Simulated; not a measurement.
# TiS2 monolayer (1T) under uniaxial strain along a, the zigzag direction, with the width clamped, part 3 of 3

Aim: how do the optical modes of TiS2 monolayer (1T) shift and split under this strain?

DFT LDA, scalar-relativistic, plane waves, PAW; PAW set soft_1.

So far, highest optical mode at the zone centre (no LO-TO term) (cm⁻¹): step 4 (zone-centre response at rest) 389; step 6 (strain 5 %) 368.

### 7. Relaxation of a member: uniaxial strain of -3 % along a, the zigzag direction, with the width clamped (continued)

Relaxation path:

| step | energy less that of the first step (eV) | largest force component (eV/Å) |
| --- | --- | --- |
| 1 | 0.0000 | 0.1057 |
| 2 | -0.0009 | 0.0142 |
| 3 | -0.0010 | 0.0049 |
| 4 | -0.0010 | 0.0000 |

Forces are held to the 4 operations that the run works with; a distortion that breaks them can't arise in this run.

Final coordinates:

```cif
data_structure
_symmetry_space_group_name_H-M 'P 1'
_symmetry_Int_Tables_number 1
_cell_length_a 3.2205
_cell_length_b 3.2955
_cell_length_c 29.5040
_cell_angle_alpha 90.000
_cell_angle_beta 90.000
_cell_angle_gamma 119.250
_cell_volume 273.20
loop_
_atom_site_label
_atom_site_type_symbol
_atom_site_fract_x
_atom_site_fract_y
_atom_site_fract_z
_atom_site_occupancy
Ti1 Ti 0.00000 0.00000 0.33894 1
S2 S 0.33099 0.66199 0.38769 1
S3 S 0.66901 0.33801 0.29019 1
```

This step gave:

```
area per atom : 3.087 Å²
```

The largest force component left is 0.030 meV/Å.

### 8. Modes of this member: uniaxial strain of -3 % along a, the zigzag direction, with the width clamped

The zone-centre modes follow for uniaxial strain of -3 % along a, the zigzag direction, with the width clamped.

The input, input.yaml:

```yaml
crystal:
  lattice:
    - [3.2204966814, 0.0, 0.0]
    - [-1.6102483407, 2.8752906586, 0.0]
    - [0.0, 0.0, 29.504]
  atoms:
    - { symbol: Ti, position: [0.0, 0.0, 0.3389370933] }
    - { symbol: S, position: [0.3309948373, 0.6619896746, 0.3876856763] }
    - { symbol: S, position: [0.6690051627, 0.3380103254, 0.2901885103] }
  periodic: [true, true, false]
kpoints:
  mp_grid: { grid: [15, 15, 1] }
hamiltonian:
  xc: lda
  pseudopotentials: { kind: paw, paw: { folder: soft_1 }, xc_functional: pbe }
scf:
  occupations: { method: methfessel_paxton, width: 0.2 }
output:
  eigenvalues: true
phonons:
  method: dfpt
```

On the command line:

```
dft run input.yaml --threads 4 --pin off --max-ram 16384MiB --backend cpu --events-out ev --progress --plain --runs-dir out
```

Numbers of over 12 decimals in the logs are rounded to 6 here.

The log of the run:

```text
[...]
Crystal: 3 atoms, lattice volume = 273.203 Å³
Basis set: ecut = 420 eV, 5415 PW (Γ), exchange–correlation on 48×48×400 points (8 copies of the dense FFT grid, shifted against one another)
Bands: 16, of which v1, the nominal top of the filled ones, is band 12 counted from 1 (11 counted from 0)
Symmetry: 4 space group operations
[...]
k-point 2: bands = [... 8 lower, -8.3019, -7.2347, -7.0741, -6.2147, -5.2659, -4.4127, -4.3534, -2.5585]
  k-point 63: bands = [... 8 lower, -8.9084, -8.8023, -8.5797, -7.6711, -4.8431, -4.3155, -3.5747, -2.8791]
[...]
ASR residual: 3.943e-5 → 0.000e0 eV/Å²; symmetrization residual: 1.197e-5 eV/Å²
[...]
ASR residual per site (eV/Å²): 2.51e-5 3.94e-5 3.45e-5
  Γ frequencies (cm⁻¹): 0.00 0.00 0.00 161.65 177.32 244.16 245.88 337.64 400.76
[...]
[key lines of the parts left out:]
SCF converged after 11 iterations
Free energy (F): -4193.289920 eV
Fermi energy:    -5.922263 eV
```

It took 95 s on 4 threads of Arm Neoverse V1, shared host; peak memory 1.2 GiB.

Numbers from this step:

| Quantity | Value |
| --- | --- |
| sum-rule residual before enforcement | 3.94e-5 eV/Å² |
| highest optical mode at the zone centre (no LO-TO term) | 400.8 cm⁻¹ |
| lowest optical zone-centre mode | 161.7 cm⁻¹ |

Patterns of degenerate modes are one choice out of their space. The modes at Γ (shares of kinetic energy by element, %):

```
mode  frequency (cm⁻¹)  symmetry  Ti %  S %
   1               0.0  acoustic    43   57
   2               0.0  acoustic    43   57
   3               0.0  acoustic    43   57
   4             161.7        Au    57   43
   5             177.3        Bu    57   43
   6             244.2        Ag     0  100
   7             245.9        Bg     0  100
   8             337.6        Ag     0  100
   9             400.8        Bu    57   43
```

The lowest optical mode is real, 162 cm⁻¹, and the highest lies at 400.8 cm⁻¹.

Between step 4 and this run (strain -3 %) the value for the highest optical mode at the zone centre (no LO-TO term) moves from 389 cm⁻¹ to 401 cm⁻¹ (+3 %).

### 9. The series together

The members are set side by side, also those not shown above.

Energies are extrapolated to zero smearing, and E0 is that at rest; the cell is clamped and the atoms are relaxed; all runs use 15×15×1 k points and Methfessel-Paxton smearing of 0.2 eV. State of the crystal along the series:

```
strain (%)  E - E0 (meV/atom)
        -3              7.499
        -2              3.354
        -1             0.8761
         0                  0
         1             0.7596
         2              3.152
         3              7.062
         4              12.37
         5                 19
```

Optical modes are counted from below at rest and tracked from member to member by their patterns, and modes that stay within 0.3 cm⁻¹ of each other stand once; labels, where given, are those at rest, then, where named, those of the strained cell; the cell is clamped and the atoms are relaxed; all runs use 15×15×1 k points and Methfessel-Paxton smearing of 0.2 eV. Optical modes along the series:

```csv
strain (%),optical mode 1 Eu to Bu single part (cm⁻¹),optical mode 2 Eu to Au single part (cm⁻¹),optical mode 3 Eg to Bg single part (cm⁻¹),optical mode 4 Eg to Ag single part (cm⁻¹),optical mode 5 A1g to Ag (cm⁻¹),optical mode 6 A2u to Bu (cm⁻¹)
-3,177.3,161.7,245.9,244.2,337.6,400.8
-2,180.2,165.6,246.3,244.8,335.6,397.1
-1,179.8,172,246.5,245.6,334,393.2
0,179,179,246.4,246.4,333.2,389.2
1,178.1,182.3,245.8,246.9,332.5,385
2,173.7,178.7,244.9,247.4,331,380.8
3,165,169.5,243.8,247.8,329,376.6
4,154.9,157.8,242.6,248.3,327.2,372.5
5,146.9,144.3,241.1,248.7,325.6,368.4
```

Value and slope at zero strain of a cubic (a lower polynomial where under five rows exist) through the rows within 2 % of rest. Slopes at rest:

```csv
mode,frequency (cm⁻¹),shift per percent of strain (cm⁻¹)
optical mode 1 Eu to Bu single part,179.3,-0.61
optical mode 2 Eu to Au single part,179,5.78
optical mode 3 Eg to Bg single part,246.4,-0.34
optical mode 4 Eg to Ag single part,246.4,0.66
optical mode 5 A1g to Ag,333.2,-0.57
optical mode 6 A2u to Bu,389.2,-4.12
```

### 10. Outcome

```yaml
members: 9
highest_optical_mode_at_the_zone_centre_no_lo_to_term_at_rest: 389.2 cm⁻¹
optical_mode_3_eg_to_bg_single_part_shift_per_percent: -0.34 cm⁻¹
optical_mode_4_eg_to_ag_single_part_shift_per_percent: 0.66 cm⁻¹
optical_mode_5_a1g_to_ag_shift_per_percent: -0.57 cm⁻¹
optical_mode_6_a2u_to_bu_shift_per_percent: -4.12 cm⁻¹
```

**Reading.** The strain lowers the symmetry: the level at 246.4 cm⁻¹ splits, into 241.1 and 248.7 cm⁻¹ at +5 %. Within 2 % of rest several modes bend away from a straight line, so single slopes hold only near rest. The width is clamped, so the contraction across the strain that a free sheet shows is left out. These are harmonic frequencies at zero temperature: anharmonic shifts, linewidths and thermal expansion are left out. With no gap, or one that is small against the smearing, the frequencies hang on the k mesh and the smearing, most of all near Kohn anomalies. A semilocal functional can close a gap that the real compound would have, so the metallic treatment may be an artefact of the level. The starting cell was built on a prototype and not taken from a measurement. The PAW files were made for PBE; the program adapts parts of them to the functional of the run, but their partial waves stay those of PBE, an approximation that was not tested in this session. Only the zone centre was solved, so an instability at another wavevector cannot show here.

[Logs are printed without paths, hosts, clocks, repeated set-up lines and the standing remarks that a program may print on its own settings, such as how far it seeks lower states.]

[Hosts, paths, dates, database ids (printed as entryN), source tags and the programs' standing remarks are cut or masked in the printed files.]
